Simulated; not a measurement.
## Al20Ga7 (Ga on 26 % of the Al sites, one arrangement): core-level shifts

Wanted: how composition and neighbours shift and broaden the core lines of Al20Ga7 (Ga on 26 % of the Al sites, one arrangement).

Method: DFT, PBEsol, plane-wave PAW, default files, scalar-relativistic.

## Step 1: The starting structure

The cell holds 27 atoms: 20 Al and 7 Ga. Its edges and angles: a = 8.732 Å, b = 8.732 Å, c = 8.732 Å, α = 60.0°, β = 60.0°, γ = 60.0°. It derives from Al and Ga. How the cell was made: random alloy; site: Al; solute: Ga; fraction 0.2593; sites picked by the rule 'random', which a small cell need not show; lattice typed at the start.

## Step 2: Relaxing the atoms

Atoms near a foreign or missing neighbour move off the ideal sites, so they are relaxed first.

File input.yaml:

```yaml
crystal:
  lattice:
    - [0.0, 6.174690982, 6.174690982]
    - [6.174690982, 0.0, 6.174690982]
    - [6.174690982, 6.174690982, 0.0]
  atoms:
    - { symbol: Al, position: [0.0, 0.0, 0.0] }
    - { symbol: Ga, position: [0.0, 0.0, 0.3333333333] }
    - { symbol: Al, position: [0.0, 0.0, 0.6666666667] }
    - { symbol: Al, position: [0.0, 0.3333333333, 0.0] }
    - { symbol: Al, position: [0.0, 0.3333333333, 0.3333333333] }
    - { symbol: Al, position: [0.0, 0.3333333333, 0.6666666667] }
    - { symbol: Al, position: [0.0, 0.6666666667, 0.0] }
    - { symbol: Ga, position: [0.0, 0.6666666667, 0.3333333333] }
    - { symbol: Ga, position: [0.0, 0.6666666667, 0.6666666667] }
    - { symbol: Al, position: [0.3333333333, 0.0, 0.0] }
    - { symbol: Al, position: [0.3333333333, 0.0, 0.3333333333] }
    - { symbol: Al, position: [0.3333333333, 0.0, 0.6666666667] }
    - { symbol: Al, position: [0.3333333333, 0.3333333333, 0.0] }
    - { symbol: Ga, position: [0.3333333333, 0.3333333333, 0.3333333333] }
    - { symbol: Al, position: [0.3333333333, 0.3333333333, 0.6666666667] }
    - { symbol: Ga, position: [0.3333333333, 0.6666666667, 0.0] }
    - { symbol: Al, position: [0.3333333333, 0.6666666667, 0.3333333333] }
    - { symbol: Al, position: [0.3333333333, 0.6666666667, 0.6666666667] }
    - { symbol: Al, position: [0.6666666667, 0.0, 0.0] }
    - { symbol: Ga, position: [0.6666666667, 0.0, 0.3333333333] }
    - { symbol: Al, position: [0.6666666667, 0.0, 0.6666666667] }
    - { symbol: Al, position: [0.6666666667, 0.3333333333, 0.0] }
    - { symbol: Al, position: [0.6666666667, 0.3333333333, 0.3333333333] }
    - { symbol: Al, position: [0.6666666667, 0.3333333333, 0.6666666667] }
    - { symbol: Ga, position: [0.6666666667, 0.6666666667, 0.0] }
    - { symbol: Al, position: [0.6666666667, 0.6666666667, 0.3333333333] }
    - { symbol: Al, position: [0.6666666667, 0.6666666667, 0.6666666667] }
kpoints:
  mp_grid: { grid: [4, 4, 4] }
scf:
  occupations: { method: fermi_dirac, width: 0.08 }
  n_extra_bands: 27
hamiltonian:
  xc: pbesol
  pseudopotentials: { kind: paw }
output:
  forces: true
relax:
  f_tol: 0.04
  max_steps: 35
  cell: {}
```

On the command line:

```
> dft run input.yaml --threads 4 --pin off --max-ram 14336MiB --backend cpu --events-out ev --progress --plain --runs-dir out
```

Numbers of over 12 decimals in the logs are rounded to 6 here.

Output:

```text
scf.n_extra_bands = 27 over 76 filled bands (N_el = 151.0): the run solves 103 bands
Engine: dft, aarch64-unknown-linux-gnu
Pseudopotentials: kind: paw
Pseudopotential: Al, paw, valence charge 3, recommended cutoff 420 eV (normal), Al.paw
Pseudopotential: Ga, paw, valence charge 13, recommended cutoff 420 eV (normal), Ga.paw
Functional definition: PBEsol
  exchange = pbesol_x
  correlation = pbesol_c
Crystal: 27 atoms, lattice volume = 470.843 Å³
Basis set: ecut = 420 eV, 9257 PW (Γ), exchange–correlation on 120×120×120 points (8 copies of the dense FFT grid, shifted against one another)
Bands: 103, of which v1, the nominal top of the filled ones, is band 76 counted from 1 (75 counted from 0)
Symmetry: 1 space group operations
Space group: P1 (ITA 1), of the structure as read, at distance tolerance 7.8e-5 Å
k-points: 36 of 64 (time reversal used)
Non-local potential: Al, projectors of the file, l = 0: 2, l = 1: 2, l = 2: 1
Non-local potential: Ga, projectors of the file, l = 0: 2, l = 1: 2, l = 2: 3, l = 3: 1
PAW form: soft (Blöchl's): semilocal exchange-correlation on the pseudo side does not see the compensation charge
PAW frozen core: Al, regenerated for the run's functional, and the local potential with it (the file was generated under x = pbe(κ = 0.804, μ = 0.219515), c = pbe(β = 0.066725))
PAW frozen core: Ga, regenerated for the run's functional, and the local potential with it (the file was generated under x = pbe(κ = 0.804, μ = 0.219515), c = pbe(β = 0.066725))
PAW one-centre angular grid: Al, 110 points (default); XC on 64 Gauss nodes
PAW one-centre angular grid: Ga, 590 points (default); XC on 64 Gauss nodes
Initial density: superposition of atomic densities (neutral atoms: chi_scale 0, normalization atom), corrected by the library's trained network
Initial wavefunctions: pseudopotential atomic-orbital guess
Functional: x = pbesol(κ = 0.804, μ = 0.123457), c = pbesol(β = 0.046)
SCF iter   1: F=—  HF=-36692.944269 eV  |F-HF|=—  |Δ(HF+E_count)|=         —  Δρ=1.44e-3  dr2=2.42e-2  ethr=1.77e-3  ⟨swp⟩=6.0  Hψ=15136  notcnv=0  defer=36
preconditioner: auto → Kerker (q_TF=auto, 2.257 Å⁻¹)  [metal: Δε(μ)=0.022 eV  Ē_g=11.542 eV  σ=0.080 eV  W_gap=0.07  n_scr=88 (ndim 8)  ℏωp=21.0 eV  f_vac=0.000  D(μ)=9.76/eV (n_scr^D=58)]
SCF iter   2: F=—  HF=-36692.931563 eV  |F-HF|=—  |Δ(HF+E_count)|=   1.27e-2  Δρ=1.05e-3  dr2=8.25e-3  ethr=1.60e-5  ⟨swp⟩=1.6  Hψ=4379  notcnv=0  defer=44
SCF iter   3: F=—  HF=-36692.931887 eV  |F-HF|=—  |Δ(HF+E_count)|=   3.25e-4  Δρ=9.95e-4  dr2=3.09e-3  ethr=5.46e-6  ⟨swp⟩=2.0  Hψ=6109  notcnv=0  defer=44
SCF iter   4: F=—  HF=-36692.928883 eV  |F-HF|=—  |Δ(HF+E_count)|=   3.00e-3  Δρ=3.16e-4  dr2=2.79e-4  ethr=2.05e-6  ⟨swp⟩=2.6  Hψ=5948  notcnv=0  defer=44
SCF iter   5: F=—  HF=-36692.928677 eV  |F-HF|=—  |Δ(HF+E_count)|=   2.06e-4  Δρ=5.42e-5  dr2=1.06e-5  ethr=1.84e-7  ⟨swp⟩=2.1  Hψ=6003  notcnv=0  defer=44
SCF iter   6: F=—  HF=-36692.928997 eV  |F-HF|=—  |Δ(HF+E_count)|=   3.20e-4  Δρ=1.50e-5  dr2=7.59e-7  ethr=7.03e-9  ⟨swp⟩=2.0  Hψ=6138  notcnv=0  defer=44
SCF iter   7: F=—  HF=-36692.928996 eV  |F-HF|=—  |Δ(HF+E_count)|=   7.02e-7  Δρ=7.62e-6  dr2=2.13e-7  ethr=6.62e-11  ⟨swp⟩=4.1  Hψ=12112  notcnv=0
SCF iter   8: F=-36692.928996 eV  HF=-36692.928996 eV  |F-HF|=4.20e-8  |Δ(HF+E_count)|=   6.65e-8  Δρ=3.08e-6  dr2=2.83e-8  ethr=6.62e-11  ⟨swp⟩=3.9  Hψ=10905  notcnv=0
SCF 1 converged in 8 iterations: F = -36692.928996 eV  dr2 = 2.83e-8
  greatest PAW one-centre occupation: 0.994 electrons in one spin orbital (limit 2), on the Ga atom at site 7 (counted from 0), in its partial waves of l = 2
relax step   1: F+E_penalty+E_count = -36692.92899602 eV  Δ(F+E_penalty+E_count) = +0.000e0 eV  max|allowed force component| = 1.660e-1 eV/Å  Δτ_max = 0.0000 Å  P = -4.018 GPa  Ω = 470.843 Å³  (8 SCF iters, dr2 threshold 1.00e-7 eV, accepted)
Crystal: 27 atoms, lattice volume = 426.675 Å³
Basis set: ecut = 420 eV, 8363 PW (Γ), exchange–correlation on 120×120×120 points (8 copies of the dense FFT grid, shifted against one another)
Initial density: handed on by an earlier stage of this run
Initial wavefunctions: those handed on with the density
iter 1 solved again at ethr=2.73e-4 eV; its pass at ethr=3.10e-3 eV (dr2=4.13e-1 eV) is discarded
SCF iter   1: F=—  HF=-36693.262180 eV  |F-HF|=—  |Δ(HF+E_count)|=         —  Δρ=4.71e-3  dr2=4.18e-1  ethr=2.73e-4  ⟨swp⟩=3.6  Hψ=18311  notcnv=0  defer=12
preconditioner: auto → Kerker (q_TF=auto, 2.295 Å⁻¹)  [metal: Δε(μ)=0.005 eV  Ē_g=11.778 eV  σ=0.080 eV  W_gap=0.01  n_scr=88 (ndim 8)  ℏωp=22.1 eV  f_vac=0.000  D(μ)=8.94/eV (n_scr^D=58)]
SCF iter   2: F=—  HF=-36693.190657 eV  |F-HF|=—  |Δ(HF+E_count)|=   7.15e-2  Δρ=2.74e-3  dr2=1.33e-1  ethr=2.73e-4  ⟨swp⟩=1.3  Hψ=3784  notcnv=0  defer=15
SCF iter   3: F=—  HF=-36693.166104 eV  |F-HF|=—  |Δ(HF+E_count)|=   2.46e-2  Δρ=1.42e-3  dr2=9.35e-3  ethr=8.81e-5  ⟨swp⟩=2.1  Hψ=6450  notcnv=0  defer=17
SCF iter   4: F=—  HF=-36693.159370 eV  |F-HF|=—  |Δ(HF+E_count)|=   6.73e-3  Δρ=2.48e-4  dr2=2.65e-4  ethr=6.19e-6  ⟨swp⟩=2.0  Hψ=6435  notcnv=0  defer=17
SCF iter   5: F=—  HF=-36693.159591 eV  |F-HF|=—  |Δ(HF+E_count)|=   2.21e-4  Δρ=6.62e-5  dr2=2.74e-5  ethr=1.76e-7  ⟨swp⟩=2.0  Hψ=6443  notcnv=0  defer=17
SCF iter   6: F=-36693.159579 eV  HF=-36693.159581 eV  |F-HF|=1.71e-6  |Δ(HF+E_count)|=   1.08e-5  Δρ=1.25e-5  dr2=1.85e-6  ethr=1.79e-9  ⟨swp⟩=2.8  Hψ=13284  notcnv=0
SCF 2 converged in 6 iterations: F = -36693.159579 eV  dr2 = 1.85e-6
relax step   2: F+E_penalty+E_count = -36693.15957885 eV  Δ(F+E_penalty+E_count) = -2.306e-1 eV  max|allowed force component| = 9.456e-2 eV/Å  Δτ_max = 0.0420 Å  P = +3.254 GPa  Ω = 426.675 Å³  energy of the carried Pulay correction = +1.512e-2 eV  (6 SCF iters, dr2 threshold 2.70e-6 eV, accepted)
Crystal: 27 atoms, lattice volume = 445.264 Å³
Basis set: ecut = 420 eV, 8663 PW (Γ), exchange–correlation on 120×120×120 points (8 copies of the dense FFT grid, shifted against one another)
iter 1 solved again at ethr=6.60e-5 eV; its pass at ethr=3.10e-3 eV (dr2=9.96e-2 eV) is discarded
SCF iter   1: F=—  HF=-36693.341796 eV  |F-HF|=—  |Δ(HF+E_count)|=         —  Δρ=2.12e-3  dr2=1.01e-1  ethr=6.60e-5  ⟨swp⟩=2.6  Hψ=16422  notcnv=0  defer=4
preconditioner: auto → Kerker (q_TF=auto, 2.278 Å⁻¹)  [metal: Δε(μ)=0.007 eV  Ē_g=11.805 eV  σ=0.080 eV  W_gap=0.02  n_scr=88 (ndim 8)  ℏωp=21.6 eV  f_vac=0.000  D(μ)=9.07/eV (n_scr^D=58)]
SCF iter   2: F=—  HF=-36693.325445 eV  |F-HF|=—  |Δ(HF+E_count)|=   1.64e-2  Δρ=1.24e-3  dr2=3.24e-2  ethr=6.60e-5  ⟨swp⟩=1.1  Hψ=3744  notcnv=0  defer=3
[...]
relax step   4: F+E_penalty+E_count = -36693.32251802 eV  Δ(F+E_penalty+E_count) = -4.068e-3 eV  max|allowed force component| = 4.944e-3 eV/Å  Δτ_max = 0.0179 Å  P = -0.046 GPa  Ω = 443.678 Å³  energy of the carried Pulay correction = +9.125e-3 eV  (5 SCF iters, dr2 threshold 3.46e-7 eV, accepted)
[...]
relax step   5: F+E_penalty+E_count = -36693.32274756 eV  Δ(F+E_penalty+E_count) = -2.295e-4 eV  max|allowed force component| = 2.208e-3 eV/Å  Δτ_max = 0.0026 Å  P = +0.003 GPa  Ω = 443.390 Å³  energy of the carried Pulay correction = +9.225e-3 eV  (5 SCF iters, dr2 threshold 1.65e-8 eV, accepted)
Initial wavefunctions: pseudopotential atomic-orbital guess (no wavefunctions were taken with the density)
iter 1 solved again at ethr=6.71e-7 eV; its pass at ethr=3.10e-3 eV (dr2=1.01e-3 eV) is discarded
SCF iter   1: F=—  HF=-36693.314866 eV  |F-HF|=—  |Δ(HF+E_count)|=         —  Δρ=5.28e-5  dr2=3.03e-6  ethr=6.71e-7  ⟨swp⟩=2.5  Hψ=22505  notcnv=0
preconditioner: auto → Kerker (q_TF=auto, 2.280 Å⁻¹)  [metal: Δε(μ)=0.003 eV  Ē_g=11.758 eV  σ=0.080 eV  W_gap=0.01  n_scr=88 (ndim 8)  ℏωp=21.7 eV  f_vac=0.000  D(μ)=8.95/eV (n_scr^D=58)]
SCF iter   2: F=—  HF=-36693.315214 eV  |F-HF|=—  |Δ(HF+E_count)|=   3.47e-4  Δρ=4.78e-5  dr2=4.45e-6  ethr=2.00e-9  ⟨swp⟩=2.0  Hψ=6465  notcnv=0
SCF iter   3: F=—  HF=-36693.315214 eV  |F-HF|=—  |Δ(HF+E_count)|=   3.67e-7  Δρ=1.26e-5  dr2=2.72e-7  ethr=2.00e-9  ⟨swp⟩=2.0  Hψ=5228  notcnv=0
SCF iter   4: F=—  HF=-36693.315214 eV  |F-HF|=—  |Δ(HF+E_count)|=   3.88e-7  Δρ=1.71e-6  dr2=1.35e-8  ethr=1.80e-10  ⟨swp⟩=2.4  Hψ=6019  notcnv=0
SCF iter   5: F=—  HF=-36693.315214 eV  |F-HF|=—  |Δ(HF+E_count)|=   2.84e-8  Δρ=2.97e-7  dr2=4.30e-10  ethr=8.91e-12  ⟨swp⟩=2.0  Hψ=6445  notcnv=0
SCF iter   6: F=-36693.315214 eV  HF=-36693.315214 eV  |F-HF|=1.46e-11  |Δ(HF+E_count)|=  1.16e-10  Δρ=4.50e-8  dr2=8.40e-12  ethr=1.00e-12  ⟨swp⟩=4.0  Hψ=10011  notcnv=0
SCF 6 converged in 6 iterations: F = -36693.315214 eV  dr2 = 8.40e-12
relax step   6: F+E_penalty+E_count = -36693.31521364 eV  Δ(F+E_penalty+E_count) = +7.534e-3 eV  max|allowed force component| = 2.391e-3 eV/Å  Δτ_max = 0.0000 Å  P = -0.017 GPa  Ω = 443.390 Å³  stress off target by 3.39e-2 GPa  SCF on the basis re-selected at this cell (its energy is not comparable with the rows above)  (6 SCF iters)
basis re-selected at this cell: Δ(F+E_penalty+E_count) = +7.534e-3 eV, ΔP = -0.020 GPa vs the last step (what re-selecting the basis moved, of the pressure what is left beyond the Pulay correction that the steps carried, after the strain that the cell walked since its last selection, with what the two solves' SCF thresholds leave and, on support functions, any second-order correction that the steps lacked; it is no m [...]
SCF converged after 6 iterations
Free energy (F): -36693.315214 eV
Harris-Foulkes:  -36693.315214 eV  (|F-HF|=1.46e-11)
Internal energy: -36693.125194 eV  (E = F + TS)
E sigma→0 (E₀):  -36693.220204 eV
Entropy (-TS):   -0.190020 eV (-7.038 meV/atom)
Fermi energy:    8.816936 eV
--- Per-component energies (eV) ---
  E_band       = -67.343311
  E_kinetic    = 1270.336448
  E_local      = -17417.240107  (includes V_loc(G=0)·N_el)
  E_nonlocal   = 3174.609845
  E_hartree    = 8410.987999
  E_xc         = -1275.270844
  E_vxc        = -998.839814  (∫ρ·V_xc dr)
  E_paw        = -22721.167240  (= ΣΔE_a)
  E_vpaw       = -2918.185113  (= ΣTr[D̂ρ^β])
  E_aug_tail   = -0.000906  (compensation charges beyond the density's cutoff)
  E_ewald      = -8141.804013
  E_core_change = 6.423625  (= ΣΔE_core)
  E_smearing   = -0.190020  (= −TS)
  E_closure    = 0.000000  (closes the sum)
  Σ components = -36693.315214   (vs F -36693.315214, Δ=0.00e0)
--- Forces (eV/Å), atoms counted from 1 ---
  atom   1  Al     0.00022420     0.00053490     0.00144891
  atom   2  Ga    -0.00029390     0.00033123     0.00239094
  atom   3  Al    -0.00026805    -0.00026267    -0.00033038
  atom   4  Al    -0.00045948    -0.00051776    -0.00162144
  atom   5  Al     0.00005979     0.00018722     0.00075101
  atom   6  Al     0.00079152    -0.00002140    -0.00026762
  atom   7  Al     0.00060381     0.00088985     0.00034764
  atom   8  Ga    -0.00055386    -0.00127849    -0.00203246
  atom   9  Ga    -0.00051741     0.00097033     0.00051518
  atom  10  Al     0.00018620     0.00011142    -0.00150269
  atom  11  Al     0.00026072    -0.00096275    -0.00031618
  atom  12  Al    -0.00069880     0.00106013    -0.00030514
  atom  13  Al     0.00018046     0.00009827     0.00055823
  atom  14  Ga     0.00003498     0.00055350    -0.00044304
  atom  15  Al     0.00035061    -0.00067755     0.00131027
  atom  16  Ga     0.00001620    -0.00181368     0.00096583
  atom  17  Al     0.00016933     0.00034884     0.00020044
  atom  18  Al     0.00058504    -0.00009935    -0.00114960
  atom  19  Al    -0.00024855    -0.00020460     0.00021816
  atom  20  Ga    -0.00037953     0.00088334    -0.00107992
  atom  21  Al    -0.00042678     0.00031792     0.00024027
  atom  22  Al    -0.00008805     0.00048091     0.00024736
  atom  23  Al     0.00006805    -0.00109371    -0.00017839
  atom  24  Al     0.00008971     0.00072466    -0.00111681
  atom  25  Ga     0.00105862     0.00034972    -0.00155083
  atom  26  Al    -0.00082380    -0.00023360     0.00155934
  atom  27  Al     0.00007892    -0.00067671     0.00114080
  max |Σ_I F_I| component: 1.23e-7 eV/Å
--- Stress (GPa, compression-positive) ---
       -0.032772      -0.003532      -0.003782
       -0.003532      -0.013156      -0.000739
       -0.003782      -0.000739      -0.004107
  P = ⅓ Tr σ = -0.0167 GPa (-0.167 kbar)
--- Relaxed structure (5 steps of the walk, 5 accepted, 1 SCFs on fresh bases) ---
  F+E_penalty+E_count = -36693.31521364 eV   max|allowed force component| = 2.391e-3 eV/Å   (the final SCF, on the basis selected at the relaxed cell)
  cell:  # Å, volume = 443.3897 Å³
    - [-0.0085376, 6.052772, 6.055964]
    - [6.036943, -0.00783239, 6.055259]
    - [6.036788, 6.051912, -0.00767764]
  atoms:
    - { symbol: Al, position: [-0.00146825, 0.00150753, -0.000226061] }
    - { symbol: Ga, position: [0.00404521, 0.00477937, 0.329495] }
    - { symbol: Al, position: [0.000522264, 0.000876909, 0.667529] }
    - { symbol: Al, position: [0.000544688, 0.333210, -6.78821727356782e-5] }
    - { symbol: Al, position: [-0.000652628, 0.334366, 0.332746] }
    - { symbol: Al, position: [-0.00128903, 0.331488, 0.669788] }
    - { symbol: Al, position: [-0.000665122, 0.666889, 8.36107777780759e-5] }
    - { symbol: Ga, position: [-0.00256382, 0.664677, 0.332874] }
    - { symbol: Ga, position: [0.00256947, 0.664614, 0.668292] }
    - { symbol: Al, position: [0.334723, 0.00126728, -0.00203386] }
    - { symbol: Al, position: [0.334365, -0.00116537, 0.332791] }
    - { symbol: Al, position: [0.333015, 0.000266817, 0.667335] }
    - { symbol: Al, position: [0.333480, 0.333209, -0.000881503] }
    - { symbol: Ga, position: [0.332542, 0.331650, 0.335678] }
    - { symbol: Al, position: [0.335174, 0.331062, 0.667924] }
    - { symbol: Ga, position: [0.331881, 0.670537, -0.00604276] }
    - { symbol: Al, position: [0.331194, 0.666521, 0.333092] }
    - { symbol: Al, position: [0.334981, 0.667091, 0.663864] }
    - { symbol: Al, position: [0.666823, 0.000800934, -0.000568756] }
    - { symbol: Ga, position: [0.665956, -0.00143387, 0.334500] }
    - { symbol: Al, position: [0.668031, -0.000516748, 0.666540] }
    - { symbol: Al, position: [0.666674, 0.333827, -0.000156782] }
    - { symbol: Al, position: [0.666139, 0.332757, 0.334641] }
    - { symbol: Al, position: [0.667040, 0.333664, 0.666341] }
    - { symbol: Ga, position: [0.664989, 0.666188, 0.00451116] }
    - { symbol: Al, position: [0.664287, 0.665583, 0.334625] }
    - { symbol: Al, position: [0.667661, 0.666285, 0.667327] }
```

It took 4.1 min on 4 threads of Arm Neoverse V1, shared host; peak memory 2.1 GiB.

Step by step:

| step | energy less that of the first step (eV) | largest force component (eV/Å) | pressure (GPa) | volume (Å³) |
| --- | --- | --- | --- | --- |
| 1 | 0.0000 | 0.1660 | -4.02 | 470.84 |
| 2 | -0.2306 | 0.0946 | 3.25 | 426.68 |
| 3 | -0.3895 | 0.0438 | -0.32 | 445.26 |
| 4 | -0.3935 | 0.0049 | -0.05 | 443.68 |
| 5 | -0.3938 | 0.0022 | 0.00 | 443.39 |
| 6* | -0.3862 | 0.0024 | -0.02 | 443.39 |

Relaxation steps marked * repeat the geometry before them on a plane-wave basis chosen anew for their cell, so energy and pressure can jump there.

```
     cell as run  before  after  change
           a (Å)   8.732  8.562  -1.9 %
           b (Å)   8.732  8.550  -2.1 %
           c (Å)   8.732  8.548  -2.1 %
           α (°)   60.00  60.18  +0.3 %
           β (°)   60.00  60.06  +0.1 %
           γ (°)   60.00  60.03  +0.1 %
volume (Å³/atom)   17.44  16.42  -5.8 %
```

The atoms that moved most (Å, as changes of fractional coordinates times the final cell):

| atom | dx | dy | dz | length |
| --- | --- | --- | --- | --- |
| Ga2 | 0.006 | 0.001 | 0.053 | 0.054 |
| Ga16 | -0.013 | -0.045 | 0.015 | 0.049 |
| Ga8 | -0.015 | -0.018 | -0.028 | 0.036 |
| Ga25 | 0.024 | 0.017 | -0.013 | 0.033 |
| Ga9 | -0.003 | 0.025 | 0.003 | 0.026 |
| Al6 | 0.008 | 0.011 | -0.019 | 0.023 |
| Al26 | 0.001 | -0.007 | -0.021 | 0.022 |
| Al18 | -0.014 | -0.007 | 0.013 | 0.020 |

This step gave:

* free energy: -36693.3152 eV
* energy at zero smearing: -36693.2202 eV
* smearing term TS: 0.1900 eV
* Fermi energy: 8.817 eV
* symmetry operations: 1
* pressure: -0.01668 GPa

The relaxation ends with a largest force component of 0.0024 eV/Å and a pressure of -0.02 GPa.

(Continued in part 2 of 3.)

[Logs are printed without paths, hosts, clocks, repeated set-up lines and the standing remarks that a program may print on its own settings, such as how far it seeks lower states.]

[Hosts, paths, dates, database ids (printed as entryN), source tags and the programs' standing remarks are cut or masked in the printed files.]

[Maps of the electrostatic potential energy from the program leave out the sawtooth potential of an applied field or a dipole correction, so their vacuum need not be flat; work functions include it.]
